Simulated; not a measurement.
# What other settings do to the phonons of BiAs (model cell, started as layered BN type)

Wanted: the effect of changed and faulty phonon settings on BiAs (model cell, started as layered BN type).

Program: an electronic-structure code. Level of theory: DFT PBEsol, scalar-relativistic, plane waves, PAW. Results are calculated unless marked as measured.

The structure was built from a prototype and need not be the compound's stable phase.

### Step 1. The starting structure

The structure is hexagonal, space group P6_3/mmc (No. 194). The conventional cell has a = 4.982 Å, b = 4.982 Å, c = 6.046 Å, α = 90.00°, β = 90.00°, γ = 120.00°. Bi has 5 As at 2.88 to 3.02 Å nearest. Nearest to As lie 5 Bi at 2.88 to 3.02 Å. Farther neighbours are not listed.

### Step 2. Zone-centre response

The cell comes from relaxations at this level that are not shown. The zone centre comes first: it holds the modes that light can see, as far as symmetry allows. No field response is asked, since the mesh shows no gap.

Contents of input.yaml:

```yaml
crystal:
  lattice:
    - [4.9820844675, 0.0, 0.0]
    - [-2.4910422338, 4.3146117127, 0.0]
    - [0.0, 0.0, 6.0463763251]
  atoms:
    - { symbol: Bi, position: [0.3333333333, 0.6666666667, 0.25] }
    - { symbol: Bi, position: [0.6666666667, 0.3333333333, 0.75] }
    - { symbol: As, position: [0.6666666667, 0.3333333333, 0.25] }
    - { symbol: As, position: [0.3333333333, 0.6666666667, 0.75] }
kpoints:
  mp_grid: { grid: [12, 12, 8] }
hamiltonian:
  xc: pbesol
scf:
  occupations: { method: methfessel_paxton, width: 0.2 }
output:
  eigenvalues: true
phonons:
  method: dfpt
```

Run with:

```bash
> dft run input.yaml --threads 4 --pin off --max-ram 7168MiB --backend cpu --events-out ev --progress --plain --runs-dir out
```

Numbers of over 12 decimals in the logs are rounded to 6 here.

What it wrote:

```text
zone centre: on kpoints.mp_grid the ground state, and the responses unless they are solved on pairs of k-points, stand on 215 of the mesh's 1152 k-points, reduced under 4 symmetry operations, with k and −k counted as one. Each operation leaves every solved displacement unchanged or reverses it
Engine: dft, aarch64-unknown-linux-gnu
Pseudopotentials: kind: paw
Pseudopotential: Bi, paw, valence charge 15, recommended cutoff 420 eV (normal), Bi.paw
Pseudopotential: As, paw, valence charge 15, recommended cutoff 420 eV (normal), As.paw
Functional definition: PBEsol
  exchange = pbesol_x
  correlation = pbesol_c
Crystal: 4 atoms, lattice volume = 129.971 Å³
Basis set: ecut = 420 eV, 2559 PW (Γ), exchange–correlation on 72×72×96 points (8 copies of the dense FFT grid, shifted against one another)
Bands: 36, of which v1, the nominal top of the filled ones, is band 30 counted from 1 (29 counted from 0)
Symmetry: 24 space group operations
k-points: 215 of 1152 (irreducible under 4 space group operations, time reversal used)
Non-local potential: Bi, projectors of the file, l = 0: 2, l = 1: 2, l = 2: 2, l = 3: 2
Non-local potential: As, projectors of the file, l = 0: 2, l = 1: 2, l = 2: 3, l = 3: 1
PAW form: soft (Blöchl's): semilocal exchange-correlation on the pseudo side does not see the compensation charge
PAW frozen core: Bi, regenerated for the run's functional, and the local potential with it (the file was generated under x = pbe(κ = 0.804, μ = 0.219515), c = pbe(β = 0.066725))
PAW frozen core: As, regenerated for the run's functional, and the local potential with it (the file was generated under x = pbe(κ = 0.804, μ = 0.219515), c = pbe(β = 0.066725))
PAW one-centre angular grid: Bi, 590 points (default); XC on 64 Gauss nodes
PAW one-centre angular grid: As, 590 points (default); XC on 64 Gauss nodes
Initial density: superposition of atomic densities (neutral atoms: chi_scale 0, normalization atom), corrected by the library's trained network
Initial wavefunctions: pseudopotential atomic-orbital guess
Functional: x = pbesol(κ = 0.804, μ = 0.123457), c = pbesol(β = 0.046)
SCF iter   1: F=—  HF=-34109.409554 eV  |F-HF|=—  |Δ(HF+E_count)|=         —  Δρ=1.66e-3  dr2=3.84e-3  ethr=1.77e-3  ⟨swp⟩=6.2  Hψ=30620  notcnv=0
preconditioner: auto → LDOS  [metal: Δε(μ)=0.052 eV  Ē_g=8.385 eV  σ=0.200 eV  W_gap=0.22  n_scr=22 (ndim 8)  ℏωp=14.6 eV  f_vac=0.125  D(μ)=1.56/eV (n_scr^D=8)  β→1.0]
SCF iter   2: F=—  HF=-34109.408232 eV  |F-HF|=—  |Δ(HF+E_count)|=   1.32e-3  S|Δr|=    0.00e0  Δρ=2.86e-4  dr2=1.66e-4  ethr=6.41e-6  ⟨swp⟩=2.0  Hψ=15950  notcnv=0
SCF iter   3: F=—  HF=-34109.408212 eV  |F-HF|=—  |Δ(HF+E_count)|=   1.98e-5  S|Δr|=    0.00e0  Δρ=1.87e-4  dr2=6.36e-5  ethr=2.77e-7  ⟨swp⟩=2.0  Hψ=14122  notcnv=0
SCF iter   4: F=—  HF=-34109.408126 eV  |F-HF|=—  |Δ(HF+E_count)|=   8.64e-5  S|Δr|=    0.00e0  Δρ=4.80e-5  dr2=4.28e-6  ethr=1.06e-7  ⟨swp⟩=2.0  Hψ=14067  notcnv=0
SCF iter   5: F=—  HF=-34109.408118 eV  |F-HF|=—  |Δ(HF+E_count)|=   7.73e-6  S|Δr|=    0.00e0  Δρ=1.06e-5  dr2=2.74e-7  ethr=7.13e-9  ⟨swp⟩=2.0  Hψ=14055  notcnv=0
SCF iter   6: F=—  HF=-34109.408118 eV  |F-HF|=—  |Δ(HF+E_count)|=   3.08e-8  S|Δr|=    0.00e0  Δρ=2.72e-6  dr2=1.56e-8  ethr=4.57e-10  ⟨swp⟩=2.3  Hψ=11827  notcnv=0
SCF iter   7: F=—  HF=-34109.408118 eV  |F-HF|=—  |Δ(HF+E_count)|=   1.04e-8  S|Δr|=    0.00e0  Δρ=6.62e-7  dr2=8.35e-10  ethr=2.60e-11  ⟨swp⟩=2.0  Hψ=12004  notcnv=0
SCF iter   8: F=—  HF=-34109.408118 eV  |F-HF|=—  |Δ(HF+E_count)|=  6.18e-10  S|Δr|=    0.00e0  Δρ=1.41e-7  dr2=1.79e-11  ethr=1.39e-12  ⟨swp⟩=2.0  Hψ=14158  notcnv=0
SCF iter   9: F=-34109.408118 eV  HF=-34109.408118 eV  |F-HF|=1.46e-11  |Δ(HF+E_count)|=  7.28e-12  S|Δr|=    0.00e0  Δρ=2.37e-8  dr2=9.78e-13  ethr=1.00e-12  ⟨swp⟩=8.7  Hψ=40820  notcnv=0
SCF 1 converged in 9 iterations: F = -34109.408118 eV  dr2 = 9.78e-13
  greatest PAW one-centre occupation: 0.999 electrons in one spin orbital (limit 2), on the As atom at site 3 (counted from 0), in its partial waves of l = 2
DFPT response loops at Γ: preconditioner auto → Kerker (q_TF=auto, 2.399 Å⁻¹) (partly filled bands, converged f_vac=0.134); β = 1.00, the filter's whole step (`scf.mixing.beta` (0.50) is not read by the response loops under this deck's `scf.mixing.preconditioner`; to damp them name `kerker` or `kerker_dos`, under which they read `scf.mixing.beta`, and type it under 1.00, their step now; both keys bind the ground state too); Broyden in place of MSR1
SCF converged after 9 iterations
Stability not checked: this state was not tested for a lower state beside it, because cold or Methfessel-Paxton smearing, or corrected tetrahedra, fill the levels in a way that the test cannot read (fill_not_monotonic; see scf.lower_state_search)
Free energy (F): -34109.408118 eV
Harris-Foulkes:  -34109.408118 eV  (|F-HF|=1.46e-11)
Internal energy: -34109.409061 eV  (E = F + TS)
E sigma→0 (E₀):  -34109.408354 eV
Entropy (-TS):   0.000943 eV (0.236 meV/atom)
Fermi energy:    8.359430 eV
Step filling:    the computed levels leave a gap of 0.0144 eV = 0.1 smearing widths at the electron count; against every level under it full and every level over it empty, smearing changes F+E_penalty+E_count by +0.413 meV and its σ→0 estimate by +0.177 meV
--- Per-component energies (eV) ---
  E_band       = -794.961534
  E_kinetic    = 809.794685
  E_local      = -7517.369215  (includes V_loc(G=0)·N_el)
  E_nonlocal   = -212.573024
  E_hartree    = 3340.468538
  E_xc         = -457.811430
  E_vxc        = -446.326558  (∫ρ·V_xc dr)
  E_paw        = -24602.974875  (= ΣΔE_a)
  E_vpaw       = -109.423537  (= ΣTr[D̂ρ^β])
  E_aug_tail   = -0.000892  (compensation charges beyond the density's cutoff)
  E_ewald      = -5471.055210
  E_core_change = 2.112362  (= ΣΔE_core)
  E_smearing   = 0.000943  (= −TS)
  E_closure    = 0.000000  (closes the sum)
  Σ components = -34109.408118   (vs F -34109.408118, Δ=0.00e0)
--- Band table (eV; the first three rows and the last of 215) ---
  k-point 0: bands = [... 26 lower, 4.5971, 6.4983, 6.4983, 6.5525, 8.5249, 8.5249, 10.7702, 10.7702, ... 2 higher]
  k-point 1: bands = [... 26 lower, 4.6520, 6.3982, 6.3982, 6.8583, 8.5736, 8.5736, 10.6161, 10.6161, ... 2 higher]
  k-point 2: bands = [... 26 lower, 4.8130, 6.1311, 6.1311, 7.6411, 8.7268, 8.7268, 9.6059, 10.2396, ... 2 higher]
  k-point 214: bands = [... 26 lower, 7.1480, 7.1480, 7.5827, 7.5827, 8.5921, 8.5921, 9.3948, 9.3948, ... 2 higher]
--- Phonons (Γ-DFPT): 4 representative perturbations + reference, on 215 of 1152 k-points (Σ response iterations 12) ---
  k mesh reduced under 4 symmetry operations, with k and −k counted as one. Each operation leaves every solved displacement unchanged or reverses it
  ASR residual: 2.675e-5 → 0.000e0 eV/Å²; symmetrization residual: 3.954e-5 eV/Å²
  ASR residual per site (eV/Å²): 2.68e-5 2.68e-5 1.02e-5 1.02e-5
  Γ frequencies (cm⁻¹): -107.13 -7.94 -7.94 0.00 0.00 0.00 51.02 123.42 140.70 140.70 145.40 145.40
  non-analytic LO–TO correction: not included (Born effective charges unavailable; polar crystals: no LO–TO splitting at Γ)
```

The job ended after 1.9 min (4 threads of Arm Neoverse V2, shared host; peak memory 3.3 GiB; 7.1 min of CPU time).

The column dr2 measures how far the density is from self-consistency, as an energy; F and HF (Harris–Foulkes) agree once it is small.

Numbers from this step:

- volume per atom: 32.49 Å³
- gap on the k-mesh: 0 eV
- sum-rule residual before enforcement: 2.68e-5 eV/Å²
- point group: 6/mmm
- highest optical mode at the zone centre (no LO-TO term): 145.4 cm⁻¹
- lowest optical zone-centre mode: -107.1 cm⁻¹

Patterns of degenerate modes are one choice out of their space. Modes at Γ, with each element's share of the kinetic energy (negative means imaginary):

| mode | frequency (cm⁻¹) | symmetry | Bi % | As % |
| --- | --- | --- | --- | --- |
| 1 | -107.1 | A2u | 26 | 74 |
| 2 | -7.9 | E2g | 71 | 29 |
| 3 | -7.9 | E2g | 71 | 29 |
| 4 | 0.0 | acoustic | 74 | 26 |
| 5 | 0.0 | acoustic | 74 | 26 |
| 6 | 0.0 | acoustic | 74 | 26 |
| 7 | 51.0 | B1g | 92 | 8 |
| 8 | 123.4 | B1g | 8 | 92 |
| 9 | 140.7 | E2g | 29 | 71 |
| 10 | 140.7 | E2g | 29 | 71 |
| 11 | 145.4 | E1u | 26 | 74 |
| 12 | 145.4 | E1u | 26 | 74 |

Displacements in mode 1 (-107.1 cm⁻¹), the largest set to 1:
```
Bi1  0.00  0.00 -0.36
Bi2  0.00  0.00 -0.36
As3  0.00  0.00  1.00
As4  0.00  0.00  1.00
```

Displacements in mode 9 (140.7 cm⁻¹), the largest set to 1:
```
Bi1  0.38  0.00  0.00
Bi2 -0.38  0.00  0.00
As3 -1.00  0.00  0.00
As4  1.00  0.00  0.00
```

Before it was imposed, the acoustic sum rule was missed by 2.7e-5 eV/Å². Small misses are needed for a sound result but don't prove that mesh and cutoff are converged. The lowest optical mode is imaginary, 107.1i cm⁻¹, so the energy falls along it.

### Step 3. Response at finite wavevector

Stability and thermal properties need the whole zone. Linear response on a 2×2×2 q mesh gives force constants as far as a supercell of that size would.

input.yaml: that of step 2 with these lines changed.

```diff
@@ -20 +20,9 @@
   method: dfpt
+  qmesh: [2, 2, 2]
+  temperatures: { t_max: 1000, t_step: 50 }
+  qpath:
+    path:
+      - [[0.0, 0.0, 0.0], [0.5, 0.0, 0.0], [0.33333333, 0.33333333, 0.0], [0.0, 0.0, 0.0], [0.0, 0.0, 0.5], [0.5, 0.0, 0.5], [0.33333333, 0.33333333, 0.5], [0.0, 0.0, 0.5]]
+      - [[0.5, 0.0, 0.5], [0.5, 0.0, 0.0]]
+      - [[0.33333333, 0.33333333, 0.5], [0.33333333, 0.33333333, 0.0]]
+    npoints: 10
```

What it wrote:

```text
Warning: phonons: the dynamical matrix that this run interpolates holds no multipole term above the dipole-dipole one, and a site of this crystal is no centre of inversion, so its interpolated transverse optical and acoustic branches and sound speeds can stay off near Gamma, and the density of states and the thermodynamics with them. What a run solves at a wave vector of phonons.qpoints, Gamma apart, where the deck admits one, is free of this, and under fd what a larger phonons.supercell samples
[...]
Crystal: 4 atoms, lattice volume = 129.971 Å³
Basis set: ecut = 420 eV, 2559 PW (Γ), exchange–correlation on 72×72×96 points (8 copies of the dense FFT grid, shifted against one another)
Bands: 36, of which v1, the nominal top of the filled ones, is band 30 counted from 1 (29 counted from 0)
Symmetry: 24 space group operations
k-points: 95 of 1152
[...]
SCF iter   1: F=—  HF=-34109.409552 eV  |F-HF|=—  |Δ(HF+E_count)|=         —  Δρ=1.66e-3  dr2=3.84e-3  ethr=1.77e-3  ⟨swp⟩=6.2  Hψ=13533  notcnv=0
[...]
SCF iter   9: F=-34109.408118 eV  HF=-34109.408118 eV  |F-HF|=7.28e-12  |Δ(HF+E_count)|=  1.46e-11  S|Δr|=    0.00e0  Δρ=2.37e-8  dr2=9.80e-13  ethr=1.00e-12  ⟨swp⟩=8.5  Hψ=17912  notcnv=0
SCF 1 converged in 9 iterations: F = -34109.408118 eV  dr2 = 9.80e-13
[...]
iter 1 solved again at ethr=1.20e-7 eV; its pass at ethr=3.10e-3 eV (dr2=7.18e-5 eV) is discarded
SCF iter   1: F=—  HF=-34109.408112 eV  |F-HF|=—  |Δ(HF+E_count)|=         —  Δρ=5.86e-7  dr2=2.68e-10  ethr=1.20e-7  ⟨swp⟩=3.3  Hψ=23113  notcnv=0
eigensolver tolerance schedule: the retry pair's looser diagonalisation over-reported the residual by 268351.49 of it (diagonalisation noise at an unbounded share of the residual, at the tolerance the schedule requests for it); recorded, not acted on — ethr = c·dr2/N_el stays at c = 1.0e-1
[...]
SCF iter   2: F=—  HF=-34109.408118 eV  |F-HF|=—  |Δ(HF+E_count)|=   6.20e-6  S|Δr|=    0.00e0  Δρ=8.66e-7  dr2=9.82e-10  ethr=1.00e-12  ⟨swp⟩=4.3  Hψ=11822  notcnv=0
[...]
SCF iter   6: F=-34109.408118 eV  HF=-34109.408118 eV  |F-HF|=1.46e-11  |Δ(HF+E_count)|=  7.28e-12  S|Δr|=    0.00e0  Δρ=7.19e-8  dr2=4.19e-12  ethr=1.00e-12  ⟨swp⟩=2.0  Hψ=9479  notcnv=0
SCF 2 converged in 6 iterations: F = -34109.408118 eV  dr2 = 4.19e-12
phonons: the bands overlap, so this run is a metal and interpolates without the dipole-dipole term. If the crystal is really an insulator or semiconductor, its LO-TO splitting is missing
NSCF: frozen V_eff on 95 k-points
[...]
DFPT response loops at q = (0, 0, 0) (fractional): preconditioner auto → Kerker (q_TF=auto, 2.399 Å⁻¹) (partly filled bands, converged f_vac=0.134); β = 1.00, the filter's whole step (`scf.mixing.beta` (0.50) is not read by the response loops under this deck's `scf.mixing.preconditioner`; to damp them name `kerker` or `kerker_dos`, under which they read `scf.mixing.beta`, and type it under 1.00, their step now; both keys bind the ground state too); Broyden in place of MSR1
[...]
SCF converged after 9 iterations
[...]
Free energy (F): -34109.408118 eV
[...]
Internal energy: -34109.409061 eV  (E = F + TS)
E sigma→0 (E₀):  -34109.408354 eV
Entropy (-TS):   0.000943 eV (0.236 meV/atom)
Fermi energy:    8.359430 eV
[...]
--- Band table (eV; the first three rows and the last of 95) ---
  k-point 0: bands = [... 26 lower, 4.5971, 6.4983, 6.4983, 6.5525, 8.5249, 8.5249, 10.7702, 10.7702, ... 2 higher]
  k-point 1: bands = [... 26 lower, 4.6520, 6.3982, 6.3982, 6.8583, 8.5736, 8.5736, 10.6161, 10.6161, ... 2 higher]
  k-point 2: bands = [... 26 lower, 4.8130, 6.1311, 6.1311, 7.6411, 8.7268, 8.7268, 9.6059, 10.2396, ... 2 higher]
  k-point 94: bands = [... 26 lower, 7.5340, 7.5340, 8.1585, 8.1585, 8.4592, 8.4592, 9.0323, 9.0323, ... 2 higher]
--- Phonons (Γ-DFPT): 4 representative perturbations + reference (Σ response iterations 12) ---
  ASR residual: 2.976e-5 → 0.000e0 eV/Å²; symmetrization residual: 3.837e-5 eV/Å²
  ASR residual per site (eV/Å²): 2.98e-5 2.98e-5 1.08e-5 1.08e-5
[...]
--- Phonons (arbitrary-q DFPT): 4 irreducible q on the 2×2×2 mesh ---
  q = [0.0000, 0.0000, 0.0000] (star 1, of the zone-centre solve; hermiticity 1.78e-5, symmetrization 2.01e-10): -107.13 -7.94 -7.94 -0.00 0.00 0.00 51.02 123.42 140.70 140.70 145.40 145.40
  q = [0.0000, 0.0000, -0.5000] (star 1, 4 solved perturbations in 620 linear systems a pass and spin channel, the states on 215 of 1152 k-point pairs; hermiticity 1.29e-5, symmetrization 4.26e-9): 22.58 22.58 22.58 22.58 77.50 77.50 125.87 125.87 158.01 158.01 158.01 158.01
  q = [0.0000, -0.5000, 0.0000] (star 3, 6 solved perturbations on 215 of 1152 k-point pairs; hermiticity 1.42e-5, symmetrization 2.95e-10): -21.03 27.79 35.22 40.79 69.35 70.43 84.21 84.52 92.06 114.64 134.14 140.93
[...]
sum rule: each row above includes the acoustic sum rule's correction from the zone centre's row sums; it moved no ω² by more than (0.20 cm⁻¹)²
  mesh force constants: q→R imaginary residual 9.33e-18; ASR residual 2.976e-5 → 0.000e0 eV/Å²; symmetrization residual 5.329e-15 eV/Å²
  interpolated dispersion: 93 rows × 12 modes
  density of states and harmonic sums: on the 14×14×10 q-mesh, interpolated from the force constants of a 2×2×2 supercell (no non-analytic term)
  largest difference from the sums on the solved wave vectors: F 2.21e-1 eV, S 2.93e-4 and C_V 7.29e-5 eV/K
  zero-point energy: 0.064770 eV/cell   skipped modes (ω ≤ 0): 57, of them read as no rigid motion or as one in doubt: 54 (2.796e-1 modes/cell left out, lowest -107.13 cm⁻¹)   left out of the sums: 2.34e-2 of the cell's modes: C_V's classical limit lies that fraction below 3 k_B per atom; for a crystal, a wire or a layer, F and S can be off by more, and a phonons.interpolated_qmesh denser along its periods is the remedy for the sampling
```

Wall time 7.4 min (4 threads); peak memory 2.7 GiB; 29 min of CPU time.

This step gave:

| Item | Value |
| --- | --- |
| sum-rule residual before enforcement | 2.98e-5 eV/Å² |
| lowest frequency on the path | -107.1 cm⁻¹ |
| highest frequency on the path or at a solved wavevector | 158.0 cm⁻¹ |
| lowest mode on the q mesh (acoustic modes at Γ apart) | -107.1 cm⁻¹ |

Frequencies (cm⁻¹) solved at each irreducible wavevector; negative means imaginary. Frequencies by wavevector, by row:

| q in reciprocal lattice units | star | mode 1 | mode 2 | mode 3 | mode 4 | mode 10 | mode 11 | mode 12 |
| --- | --- | --- | --- | --- | --- | --- | --- | --- |
| 0 0 0 | 1 | -107.1 | -7.9 | -7.9 | 0 | 140.7 | 145.4 | 145.4 |
| 0 0 -0.5 | 1 | 22.6 | 22.6 | 22.6 | 22.6 | 158 | 158 | 158 |
| 0 -0.5 0 | 3 | -21 | 27.8 | 35.2 | 40.8 | 114.6 | 134.1 | 140.9 |
| 0 -0.5 -0.5 | 3 | 36 | 36 | 73.1 | 73.1 | 136.7 | 147.7 | 147.7 |

Symmetry leaves 4 wavevectors to solve. The lowest mode among them, the acoustic zeros apart, lies at Γ and is imaginary, 107.1i cm⁻¹, so the energy falls along it.

### Step 4. Test: a path without a q mesh

The change under test: a path without a q mesh. Against the base run the input also has a cap on SCF iterations.

input.yaml, the sections that differ from step 3:

```yaml
scf:
  occupations: { method: methfessel_paxton, width: 0.2 }
  max_iter: 90
phonons:
  method: dfpt
  qpath: { path: [[0, 0, 0], [0.5, 0, 0]], npoints: 10 }
# crystal, kpoints, hamiltonian, output: as in step 3
```

What it wrote:

```text
Error: invalid value for `phonons.qpath`: set with method: dfpt but no qmesh — the dispersion is interpolated from the force constants that qmesh's solves give; without qmesh the run has at most the zone centre's force constants, and it interpolates nothing from them; set qmesh ([4, 4, 4], say), the mesh of wave vectors that is solved, alongside qpath
```

The job ended after 0.02 s (4 threads; peak memory 0.031 GiB).

The program refused the input before any cycle.

The program's message: “Error: invalid value for `phonons.qpath`: set with method: dfpt but no qmesh — the dispersion is interpolated from the force constants that qmesh's solves give; without qmesh the run has at most the z …”

The fault put into the input: a path without a q mesh.

(Continued in part 2 of 2.)

[Logs are printed without paths, hosts, clocks, repeated set-up lines and the standing remarks that a program may print on its own settings, such as how far it seeks lower states.]

[Hosts, paths, dates, database ids (printed as entryN), source tags and the programs' standing remarks are cut or masked in the printed files.]
